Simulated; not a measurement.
## Band gap of SnSe2/SnSe2 (1T multilayer) from density functionals to GW

Wanted: a ladder of band gaps for SnSe2/SnSe2 (1T multilayer), cheapest first.

Main program and level: unnamed code; density functionals, hybrids and G0W0, plane waves, PAW.

## (1) Starting point

The cell holds 6 atoms: 2 Sn and 4 Se. Its edges and angles: a = 3.839 Å, b = 3.839 Å, c = 41.500 Å, α = 90.0°, β = 90.0°, γ = 120.0°. It derives from Se2Sn1. Regions: layer 1 (SnSe2), 3 atoms (1 Sn and 2 Se); layer 2 (SnSe2), 3 atoms (1 Sn and 2 Se). Vacuum lies along c.

The structure was relaxed with PBE-D3(BJ). At the settings of the band run the largest force is still 0.10 eV/Å. The runs that relaxed it are not among those shown. The Coulomb interaction is cut off across the vacuum.

## (2) PBE on the 6×6×1 mesh

The cheap functional maps the bands first; the places of the edges decide which points the dearer methods must see.

This step: DFT, PBE, plane waves, PAW; PAW set soft_1.

Contents of input.yaml:

```yaml
crystal:
  lattice:
    - [3.8393244952, 0.0, 0.0]
    - [-1.9196622476, 3.3249525462, 0.0]
    - [0.0, 0.0, 41.5]
  atoms:
    - { symbol: Sn, position: [0.0, 0.0, 0.4280748414] }
    - { symbol: Se, position: [0.3333333333, 0.6666666667, 0.4664791567] }
    - { symbol: Se, position: [0.6666666667, 0.3333333333, 0.3896829254] }
    - { symbol: Sn, position: [0.0, 0.0, 0.5719251586] }
    - { symbol: Se, position: [0.3333333333, 0.6666666667, 0.6103170746] }
    - { symbol: Se, position: [0.6666666667, 0.3333333333, 0.5335208433] }
  periodic: [true, true, false]
kpoints:
  mp_grid: { grid: [6, 6, 1] }
  band_path:
    path:
      - [0, 0, 0]
      - [0.5, 0, 0]
      - [0.3333333333333, 0.3333333333333, 0]
      - [0, 0, 0]
    npoints: 10
hamiltonian:
  xc: pbe
  pseudopotentials: { kind: paw, paw: { folder: soft_1 } }
scf:
  occupations: { method: fermi_dirac, width: 0.02 }
  n_extra_bands: 6
output:
  eigenvalues: true
  forces: true
  stress: true
  write_density: true
  write_potential: true
  elf: true
  volumetric_format: npy
```

Command:

```console
$ dft run input.yaml --threads 3 --pin off --max-ram 92160MiB --backend cuda --events-out ev --progress --plain --runs-dir out --devices 1 --max-vram 13GiB
```

Numbers of over 12 decimals in the logs are rounded to 6 here.

What it wrote:

```text
scf.n_extra_bands = 6 over 46 filled bands (N_el = 92.0): the run solves 52 bands
GPUs: using 1 of 1 available (devices: 1).
Engine: dft, x86_64-unknown-linux-gnu
Pseudopotentials: kind: paw
Pseudopotential: Sn, paw, valence charge 14, recommended cutoff 420 eV (normal), soft_1/Sn.paw
Pseudopotential: Se, paw, valence charge 16, recommended cutoff 420 eV (normal), soft_1/Se.paw
Functional definition: PBE
  parameter kappa = 0.804
  parameter beta = 0.066725
  exchange = pbe_x(kappa = kappa, mu = beta*pi^2/3)
  correlation = pbe_c(beta = beta)
device memory: the entry about to start is reckoned to put 6.0 GiB on a device that reports 36.3 GiB free (of which the cap on the GPU budget leaves the run 13.0 GiB)
GPU FFT provider: cuFFT
GPU libraries: cuBLAS 13.8.2, cuFFT 12.4.0, cuSOLVER 12.3.4
Crystal: 6 atoms, lattice volume = 529.771 Å³
Basis set: ecut = 420 eV, 10339 PW (Γ), exchange–correlation on 54×54×576 points (8 copies of the dense FFT grid, shifted against one another)
Bands: 52, of which v1, the nominal top of the filled ones, is band 46 counted from 1 (45 counted from 0)
Symmetry: 12 space group operations
Space group: P-3m1 (ITA 164), of the structure as read, at distance tolerance 8.1e-5 Å
k-points: 7 of 36
Non-local potential: Sn, projectors of the file, l = 0: 2, l = 1: 2, l = 2: 2, l = 3: 1
Non-local potential: Se, projectors of the file, l = 0: 2, l = 1: 2, l = 2: 3, l = 3: 1
PAW form: soft (Blöchl's): semilocal exchange-correlation on the pseudo side does not see the compensation charge
PAW one-centre angular grid: Sn, 590 points (default); XC on 64 Gauss nodes
PAW one-centre angular grid: Se, 590 points (default); XC on 64 Gauss nodes
Initial density: superposition of atomic densities (neutral atoms: chi_scale 0, normalization atom)
Initial wavefunctions: pseudopotential atomic-orbital guess
GPU buffer pool allocated for 209952 grid points (all kernels)
GPU transforms: local potential and band sums: pruned to the plane-wave sphere, on 25×25×288
Functional: x = pbe(κ = 0.804, μ = 0.219515), c = pbe(β = 0.066725)
iter 1 solved again at ethr=2.19e-3 eV; its pass at ethr=3.10e-3 eV (dr2=2.02e0 eV) is discarded
SCF iter   1: F=—  HF=-33927.420242 eV  |F-HF|=—  |Δ(HF+E_count)|=         —  Δρ=1.60e-2  dr2=2.03e0  ethr=2.19e-3  ⟨swp⟩=1.6  Hψ=2400  notcnv=0
preconditioner: auto → Resta (q_TF=auto, 2.038 Å⁻¹)  ε∞=1.6  [insulator: Δε(μ)=0.974 eV  Ē_g=14.677 eV  σ=0.020 eV  W_gap=1.00  n_scr=92 (ndim 8)  ℏωp=11.6 eV  f_vac=0.695  D(μ)=0.00/eV (n_scr^D=0)  ε∞_Penn≈1.6  vacuum switching on, ρ_ref=1.6e-2 e/Å³]
SCF iter   2: F=—  HF=-33926.911864 eV  |F-HF|=—  |Δ(HF+E_count)|=   5.08e-1  Δρ=7.05e-3  dr2=2.64e-1  ethr=2.19e-3  ⟨swp⟩=4.3  Hψ=702  notcnv=0
SCF iter   3: F=—  HF=-33926.883654 eV  |F-HF|=—  |Δ(HF+E_count)|=   2.82e-2  Δρ=3.59e-3  dr2=6.53e-2  ethr=2.87e-4  ⟨swp⟩=3.9  Hψ=640  notcnv=0  defer=12
SCF iter   4: F=—  HF=-33926.894355 eV  |F-HF|=—  |Δ(HF+E_count)|=   1.07e-2  Δρ=1.58e-3  dr2=1.23e-1  ethr=7.09e-5  ⟨swp⟩=3.9  Hψ=590  notcnv=0  defer=12
SCF iter   5: F=—  HF=-33926.884046 eV  |F-HF|=—  |Δ(HF+E_count)|=   1.03e-2  Δρ=7.92e-4  dr2=1.67e-2  ethr=7.09e-5  ⟨swp⟩=3.9  Hψ=487  notcnv=0  defer=12
SCF iter   6: F=—  HF=-33926.882864 eV  |F-HF|=—  |Δ(HF+E_count)|=   1.18e-3  Δρ=2.41e-4  dr2=5.70e-4  ethr=1.82e-5  ⟨swp⟩=2.9  Hψ=538  notcnv=0  defer=12
SCF iter   7: F=—  HF=-33926.882782 eV  |F-HF|=—  |Δ(HF+E_count)|=   8.19e-5  Δρ=5.73e-5  dr2=4.10e-5  ethr=6.20e-7  ⟨swp⟩=2.7  Hψ=551  notcnv=0  defer=12
SCF iter   8: F=—  HF=-33926.883061 eV  |F-HF|=—  |Δ(HF+E_count)|=   2.79e-4  Δρ=1.75e-5  dr2=1.76e-6  ethr=4.46e-8  ⟨swp⟩=3.3  Hψ=693  notcnv=0  defer=12
SCF iter   9: F=—  HF=-33926.883062 eV  |F-HF|=—  |Δ(HF+E_count)|=   8.37e-7  Δρ=5.68e-6  dr2=1.78e-7  ethr=1.92e-9  ⟨swp⟩=3.1  Hψ=691  notcnv=0  defer=12
SCF iter  10: F=-33926.883062 eV  HF=-33926.883062 eV  |F-HF|=2.56e-8  |Δ(HF+E_count)|=   5.96e-8  Δρ=1.82e-6  dr2=3.54e-8  ethr=1.09e-10  ⟨swp⟩=23.7  Hψ=3918  notcnv=0
SCF 1 converged in 10 iterations: F = -33926.883062 eV  dr2 = 3.54e-8
[...]
device memory: the entry about to start is reckoned to put 4.3 GiB on a device that reports 38.5 GiB free (of which the cap on the GPU budget leaves the run 13.0 GiB)
NSCF: frozen V_eff on 31 k-points
SCF converged after 10 iterations
Free energy (F): -33926.883062 eV
Harris-Foulkes:  -33926.883062 eV  (|F-HF|=2.56e-8)
Internal energy: -33926.883062 eV  (E = F + TS)
E sigma→0 (E₀):  -33926.883062 eV
Fermi energy:    -5.602398 eV
--- Per-component energies (eV) ---
  E_band       = -3000.925414
  E_kinetic    = 778.944675
  E_local      = -407355.026795  (includes V_loc(G=0)·N_el)
  E_nonlocal   = -1127.213104
  E_hartree    = 203314.358555
  E_xc         = -590.542828
  E_vxc        = -520.181711  (∫ρ·V_xc dr)
  E_paw        = -17263.449548  (= ΣΔE_a)
  E_vpaw       = -1406.109053  (= ΣTr[D̂ρ^β])
  E_aug_tail   = -0.000926  (compensation charges beyond the density's cutoff)
  E_ewald      = 188316.046908
  E_smearing   = -0.000000  (= −TS)
  E_closure    = -0.000000  (closes the sum)
  Σ components = -33926.883062   (vs F -33926.883062, Δ=0.00e0)
--- Forces (eV/Å), atoms counted from 1 ---
  atom   1  Sn    -0.00000000     0.00000000    -0.06810593
  atom   2  Se    -0.00000000     0.00000000    -0.02496534
  atom   3  Se     0.00000000    -0.00000000    -0.09594043
  atom   4  Sn    -0.00000000    -0.00000000     0.06810593
  atom   5  Se     0.00000000     0.00000000     0.09594043
  atom   6  Se    -0.00000000    -0.00000000     0.02496534
  max |Σ_I F_I| component: 6.94e-18 eV/Å
--- 2D stress c σ (N/m, compression-positive) ---
        2.366895      -0.000000       0.000000
        0.000000       2.366895       0.000000
        0.000000       0.000000       0.000000
  P = ½ c Tr σ = 2.3669 N/m
--- Band table (eV; the first three rows and the last of 7) ---
  k-point 0: bands = [... 42 lower, -6.1674, -6.1674, -6.0454, -6.0454, -4.6884, -3.7971, -2.9253, -2.8128, ... 2 higher]
  k-point 1: bands = [... 42 lower, -7.0867, -6.2046, -6.1463, -5.9430, -3.9456, -3.6412, -2.2195, -1.8520, ... 2 higher]
  k-point 2: bands = [... 42 lower, -6.9739, -6.4546, -6.3970, -6.1034, -4.8551, -4.4768, -1.9291, -1.6812, ... 2 higher]
  k-point 6: bands = [... 42 lower, -7.2705, -7.2705, -6.4694, -6.4694, -4.6053, -3.8528, -1.1438, -1.1438, ... 2 higher]
```

It took 12 s on 1 × NVIDIA H100 80GB HBM3 (shared by 6 runs) with 3 threads of AMD EPYC 7R13 (Zen 3), shared host; peak memory 1.1 GiB.

Numbers from this step:

- filled bands: 46
- gap: 0.6642 eV
- valence top at: k = (0.150, 0.000, 0.000)
- conduction bottom at: M
- least direct gap: 0.9350 eV
- cell height: 41.5 Å
- thickness between outer atoms: 9.156 Å
- ionisation potential (top face): 5.940 eV
- electron affinity (top face): 5.276 eV

The gap is indirect, with the least direct gap 0.27 eV higher.

## (3) PBE+SOC on the 6×6×1 mesh

Spin-orbit coupling can split or shift the edges; a non-collinear run measures by how much.

This step: DFT, PBE with spin-orbit coupling, plane waves, PAW; PAW set soft_1.

Edit input.yaml of step 2 so:

```diff
@@ -17,13 +17,16 @@
     path:
-      - [0, 0, 0]
-      - [0.5, 0, 0]
-      - [0.3333333333333, 0.3333333333333, 0]
-      - [0, 0, 0]
-    npoints: 10
+      - [0.0, 0.0, 0.0]
+      - [0.5, 0.0, 0.0]
+      - [0.3333333333, 0.3333333333, 0.0]
+      - [0.15, 0.0, 0.0]
+    npoints: 1
 hamiltonian:
   xc: pbe
-  pseudopotentials: { kind: paw, paw: { folder: soft_1 } }
+  pseudopotentials: { kind: paw_fr, paw: { folder: soft_1 } }
 scf:
   occupations: { method: fermi_dirac, width: 0.02 }
-  n_extra_bands: 6
+  n_extra_bands: 12
+magnetization:
+  noncollinear: true
+  spin_orbit: true
 output:
@@ -32,5 +35 @@
   stress: true
-  write_density: true
-  write_potential: true
-  elf: true
-  volumetric_format: npy
```

What it wrote:

```text
[...]
GPUs: using 1 of 1 available (devices: 1).
[...]
non-collinear run that drives no moment, with spin-orbit: no starting moment large enough to seed its density (crystal.atoms[].spin), no starting occupations that ask for one, no magnetisation constraint and no magnetic field, so the semilocal B_xc is pinned to zero
[...]
GPU FFT provider: cuFFT
GPU libraries: cuBLAS 13.8.2, cuFFT 12.4.0, cuSOLVER 12.3.4
Crystal: 6 atoms, lattice volume = 529.771 Å³
Basis set: ecut = 420 eV, 10339 PW (Γ), exchange–correlation on 54×54×576 points (8 copies of the dense FFT grid, shifted against one another)
Bands: 104, of which v1, the nominal top of the filled ones, is band 92 counted from 1 (91 counted from 0)
Symmetry: 12 space group operations + 12 with time reversal
[...]
k-points: 7 of 36
[...]
atom   2  Se    -0.00000000     0.00000000    -0.02095365
  atom   3  Se     0.00000000    -0.00000000    -0.10094540
  atom   4  Sn     0.00000000    -0.00000000     0.06751924
  atom   5  Se     0.00000000     0.00000000     0.10094540
  atom   6  Se    -0.00000000    -0.00000000     0.02095365
  max |Σ_I F_I| component: 3.47e-18 eV/Å
--- 2D stress c σ (N/m, compression-positive) ---
        2.420846      -0.000000       0.000000
        0.000000       2.420846       0.000000
        0.000000       0.000000       0.000000
  P = ½ c Tr σ = 2.4208 N/m
--- Band table (eV; the first three rows and the last of 7) ---
  k-point 0: bands = [... 88 lower, -6.0291, -6.0291, -5.9078, -5.9078, -4.6700, -4.6700, -3.7816, -3.7816, ... 8 higher]
  k-point 1: bands = [... 88 lower, -6.1283, -6.1283, -5.9054, -5.9054, -3.9412, -3.9412, -3.6338, -3.6338, ... 8 higher]
  k-point 2: bands = [... 88 lower, -6.3644, -6.3644, -6.0736, -6.0736, -4.8424, -4.8424, -4.4657, -4.4657, ... 8 higher]
  k-point 6: bands = [... 88 lower, -6.5090, -6.5090, -6.4266, -6.4266, -4.5984, -4.5984, -3.8461, -3.8461, ... 8 higher]
[key lines of the parts left out:]
SCF converged after 10 iterations
Magnetization: |M| = 0.0000 μB,  M = (+0.0000, +0.0000, +0.0000) μB
Free energy (F): -33931.829095 eV
Fermi energy:    -5.573070 eV
```

It took 10 s on 1 × NVIDIA H100 80GB HBM3 (shared by 6 runs) with 3 threads; peak memory 1.3 GiB.

This step gave:

* gap: 0.6474 eV
* valence top at: k = (0.150, 0.000, 0.000)
* conduction bottom at: M
* least direct gap: 0.9423 eV
* cell height: 41.5 Å
* thickness between outer atoms: 9.156 Å
* ionisation potential (top face): 5.905 eV
* electron affinity (top face): 5.257 eV

The gap stands −0.02 eV against PBE.

## (4) HSE06 on the 6×6×1 mesh

The screened hybrid is the usual rung above semilocal functionals: a quarter of exact exchange, cut off beyond a few ångström.

This step: DFT, HSE06, plane waves, PAW; PAW set soft_1.

input.yaml, the sections that differ from step 3:

```yaml
hamiltonian:
  xc: hse06
  pseudopotentials: { kind: paw, paw: { folder: soft_1 } }
scf:
  occupations: { method: fixed }
  n_extra_bands: 6
output:
  eigenvalues: true
  write_density: true
  write_potential: true
  elf: true
  volumetric_format: npy
# crystal, kpoints: as in step 3
# magnetization: removed
```

What it wrote:

```text
[...]
GPUs: using 1 of 1 available (devices: 1).
[...]
davidson cushion auto → on  (no smearing: the cushion is to keep the highest requested band from converging to the state above it; pin scf.eigensolver.cushion to override)
[...]
GPU FFT provider: cuFFT
GPU libraries: cuBLAS 13.8.2, cuFFT 12.4.0, cuSOLVER 12.3.4
Crystal: 6 atoms, lattice volume = 529.771 Å³
Basis set: ecut = 420 eV, 10339 PW (Γ)
[...]
k-point 0: bands = [... 42 lower, -6.7216, -6.7216, -6.5875, -6.5875, -4.5031, -3.5913, -2.6620, -2.5556, ... 2 higher]
  k-point 1: bands = [... 42 lower, -7.7446, -6.7805, -6.6983, -6.4775, -3.7502, -3.4139, -1.9222, -1.5327, ... 2 higher]
  k-point 2: bands = [... 42 lower, -7.6375, -7.0419, -6.9731, -6.6545, -4.7461, -4.3298, -1.6125, -1.3796, ... 2 higher]
  k-point 6: bands = [... 42 lower, -7.9448, -7.9448, -7.0712, -7.0712, -4.4572, -3.6191, -0.7908, -0.7908, ... 2 higher]
  the weakly bound empty levels are not read free of the cell's end (exact_exchange)
[key lines of the parts left out:]
Free energy (F): -33941.105770 eV
Fermi energy:    -6.477547 eV
```

Run time: 47 s. Hardware: 1 × NVIDIA H100 80GB HBM3 (shared by 6 runs) with 3 threads; peak memory 1.7 GiB.

Numbers from this step:

- gap: 1.290 eV
- valence top at: k = (0.150, 0.000, 0.000)
- conduction bottom at: M
- least direct gap: 1.590 eV
- ionisation potential (top face): 6.474 eV
- electron affinity (top face): 5.184 eV

The gap stands +0.63 eV against PBE.

(Continued in part 2 of 2.)

[Paths, hosts, dates, memory and timing lines, banners, echoed tables and standing remarks are left out of the program output.]

[Logs are printed without paths, hosts, clocks, repeated set-up lines and the standing remarks that a program may print on its own settings, such as how far it seeks lower states.]

[Runs of the session that timed out or met a known fault of the program may be left out.]

[Cells called generated may have been cut or substituted from an entry of the Crystallography Open Database or the Materials Project.]

[Hosts, paths, dates, database ids (printed as entryN), source tags and the programs' standing remarks are cut or masked in the printed files.]
